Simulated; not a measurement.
# Random zinc-blende alloy of GaAs and GaP: a local change and its effect

Question: what does Y on a Ga site do to the bonds and levels near the site?

Method: Kohn-Sham DFT, revPBE, PAW set soft_1, plane waves.

**1. Starting point**

The cell holds 64 atoms: 32 Ga, 4 As and 28 P. Its edges and angles: a = 10.952 Å, b = 10.952 Å, c = 10.952 Å, α = 90.0°, β = 90.0°, γ = 90.0°. Zinc-blende GaAs, 2 x 2 x 2 conventional cells, 28 of 32 As sites given to P at random (x = 0.875), lattice by Vegard's rule (a = 5.476 A); every coordinate displaced by a Gaussian of 0.05 A.

**2. Script and output**

The script builds the cell with ASE, from fixed seeds where it draws at random, so the run can be repeated from this text alone. The cell is 10.9 Å or more across in its periodic directions, and the Γ point alone is taken as a first sampling. A smearing of 0.025 eV is typed, for levels that come near the Fermi level; it changes nothing where a wide gap is open. The PAW files are read from a folder beside the script (unnamed code's set soft_1), and the density starts from superposed atoms. These files were made with PBE and serve the other functionals as an approximation. No cutoff is typed, so the potentials' recommended one is used (420 eV). Relaxations have a force tolerance of 0.05 eV/Å and at most 120 steps, at fixed cell. The atoms of both cells are relaxed, so that the comparison isn't against displaced atoms; any strain of the cell stays.

local_change.py

```python
import time
import warnings
from pathlib import Path
import numpy as np
from ase.build import bulk
from ase.geometry import find_mic
import dft as az

warnings.simplefilter("ignore", az.DeckWarning)
u = bulk('GaAs', 'zincblende', a=5.4762, cubic=True)
atoms = u.repeat([2, 2, 2])
rng = np.random.default_rng(500)
sites = rng.permutation([a.index for a in atoms if a.symbol == 'As'])
new = ['P'] * 28
for k, e in zip(sites, new): atoms[k].symbol = e
atoms.rattle(0.05, seed=500)
atoms.wrap()
print(atoms.get_chemical_formula(), "-", len(atoms), "atoms; cell", atoms.cell.cellpar().round(3))

def setup(atoms):
    return (
        az.Crystal.from_ase(atoms)
        .calculation()
        .functional("revpbe")
        .pseudopotentials("paw", paw={"folder": "./paw"}, xc_functional="pbe")
        .kpoints(1, 1, 1)
        .occupations("gaussian", width=0.025)
    )

def relaxed(atoms):
    steps = []
    calc = setup(atoms).relax(force_tolerance=0.05, max_steps=120).forces()
    keep = lambda event: steps.append(event["data"]) if event["event"] == "relax_step" and event["data"].get("accepted", True) else None
    try:
        az.Session.from_yaml(calc.to_yaml()).plan(threads=4).execute(on_event=keep)
    except az.NonConvergedError as error:
        print("relaxation stopped at the step limit:", str(error).split(". ")[0])
    final = atoms.copy()
    final.set_cell(steps[-1].get("cell_ang", atoms.cell))
    final.positions = steps[-1]["positions_ang"]
    print(f"{len(steps)} steps, energy change {steps[-1]['lagrangian_ev'] - steps[0]['lagrangian_ev']:+.3f} eV, largest force component {steps[-1]['allowed_force_max_ev_ang']:.3f} eV/A", flush=True)
    return final

def gap_of(report):
    e = np.concatenate(report["eigenvalues_ev"]); f = np.concatenate(report["occupations"])
    f = f / f.max()  # a half-filled level counts on both sides, so the gap is then zero
    return e[f > 0.3].max(), e[f < 0.7].min()

site = 20
where = atoms.positions[site].copy()
changed = atoms.copy()
changed[site].symbol = "Y"
valence = {'As': 15, 'Y': 11, 'Ga': 13, 'P': 5}
results = {}
for name, cell in (("as built", atoms), ("Y on site 20", changed)):
    start = time.time()
    final = relaxed(cell)
    final.set_constraint()
    out = setup(final).forces().band_table().populations(orbitals="intrinsic").run(threads=4)
    r = out.report
    rows = np.genfromtxt(Path(out.write_results(name.replace(" ", "_"))) / "populations.tsv", dtype=str, comments="#")
    q = np.array([valence[x] for x in final.symbols]) - np.bincount(rows[:, 0].astype(int), weights=rows[:, 4:].astype(float).sum(1))
    homo, lumo = gap_of(r)
    results[name] = r["free_energy_ev"]
    print(f"\n{name}: F = {r['free_energy_ev']:.4f} eV, gap {max(lumo - homo, 0):.3f} eV, moment {r['magnetization_mub']:.2f} muB, largest force {np.linalg.norm(r['forces_ev_ang'], axis=1).max():.3f} eV/A, {time.time() - start:.0f} s")
    centre = final.positions[site] if len(final) == len(atoms) else where
    where = centre
    d = np.linalg.norm(find_mic(final.positions - centre, final.cell)[0], axis=1)
    moved = np.linalg.norm(find_mic(final.positions - cell.positions, final.cell)[0], axis=1)
    print("  nearest the site: atom, distance (A), charge (e), move in the relaxation (A)")
    for a in np.argsort(d)[:9]:
        print(f"  {final.symbols[a]:2s}{a:4d} {d[a]:7.3f} {q[a]:+7.3f} {moved[a]:7.3f}")
    levels = np.sort(np.concatenate(r["eigenvalues_ev"])) - r["fermi_energy_ev"]
    middle = np.searchsorted(levels, 0)
    print("  levels about E_F (eV):", levels[max(middle - 6, 0) : middle + 6].round(2).tolist())
first, second = results.values()
print(f"\nF(changed) - F(as built) = {second - first:.3f} eV (no chemical potentials taken off)")
```

Run with:

```console
$ python local_change.py
```

Output:

```text
As4Ga32P28 - 64 atoms; cell [10.952 10.952 10.952 90.    90.    90.   ]
4 steps, energy change -3.113 eV, largest force component 0.033 eV/A

as built: F = -161870.8982 eV, gap 1.599 eV, moment 0.00 muB, largest force 0.036 eV/A, 68 s
  nearest the site: atom, distance (A), charge (e), move in the relaxation (A)
  Ga  20   0.000  +0.121   0.067
  P   21   2.358  -0.117   0.040
  P   17   2.365  -0.117   0.054
  P    3   2.366  -0.119   0.094
  P    7   2.371  -0.119   0.055
  Ga  50   3.820  +0.093   0.096
  Ga  16   3.828  +0.108   0.056
  Ga  14   3.862  +0.119   0.081
  Ga  34   3.863  +0.124   0.131
  levels about E_F (eV): [-1.86, -1.84, -1.81, -0.81, -0.81, -0.8, 0.8, 0.81, 0.81, 0.82, 0.85, 0.86]
4 steps, energy change -4.592 eV, largest force component 0.019 eV/A

Y on site 20: F = -161937.8658 eV, gap 1.596 eV, moment 0.00 muB, largest force 0.021 eV/A, 73 s
  nearest the site: atom, distance (A), charge (e), move in the relaxation (A)
  Y   20   0.000  +0.782   0.100
  P   21   2.617  -0.254   0.211
  P   17   2.617  -0.256   0.253
  P    3   2.618  -0.258   0.166
  P    7   2.619  -0.261   0.303
  Ga  16   3.863  +0.088   0.089
  Ga  50   3.878  +0.075   0.106
  Ga   2   3.909  +0.088   0.114
  Ga   6   3.911  +0.091   0.195
  levels about E_F (eV): [-1.61, -1.59, -1.54, -0.81, -0.81, -0.8, 0.8, 0.83, 0.84, 0.84, 0.85, 0.86]

F(changed) - F(as built) = -66.968 eV (no chemical potentials taken off)
```

Wall time 2.4 min (4 threads of Arm Neoverse V1, shared host); peak memory 1.9 GiB.

**3. Outcome**

```
distance to the 4 nearest P               : 2.365 → 2.618 Å on average
energy difference, no chemical potentials : -66.968 eV
gap on the mesh                           : 1.60 → 1.60 eV
```

With Y in place of Ga the distance from the site to its first shell goes from 2.365 to 2.618 Å for the 4 P. The distance between filled and empty levels goes from 1.60 to 1.60 eV. The levels of the two cells aren't aligned or projected, so a change can't be laid to the new atom's own level or to a shifted band edge. Only the neutral cell was run, with its images one cell apart, and the energy difference becomes a formation energy only with chemical potentials. Unless the band edges fold onto the sampled k-points, the gap at this level is narrower than the printed one, by up to an eV in wide bands, and a small gap may close. Local and semilocal functionals put gaps too low. The k-sampling is coarse for a crystal this narrow and wasn't tested: gaps can be off by tenths of an eV or more and small forces by their own size; differences on the same mesh are the more reliable part, a hybrid's apart. Spin–orbit coupling is left out, and it can shift gaps where As states form a band edge.

[Logs are printed without paths, hosts, clocks, repeated set-up lines and the standing remarks that a program may print on its own settings, such as how far it seeks lower states.]

[Hosts, paths, dates, database ids (printed as entryN), source tags and the programs' standing remarks are cut or masked in the printed files.]

[Scripts of this kind were picked in part by their result: those with far moves, changed bonds, near-zero gaps or large misses at database cells are mostly left out.]
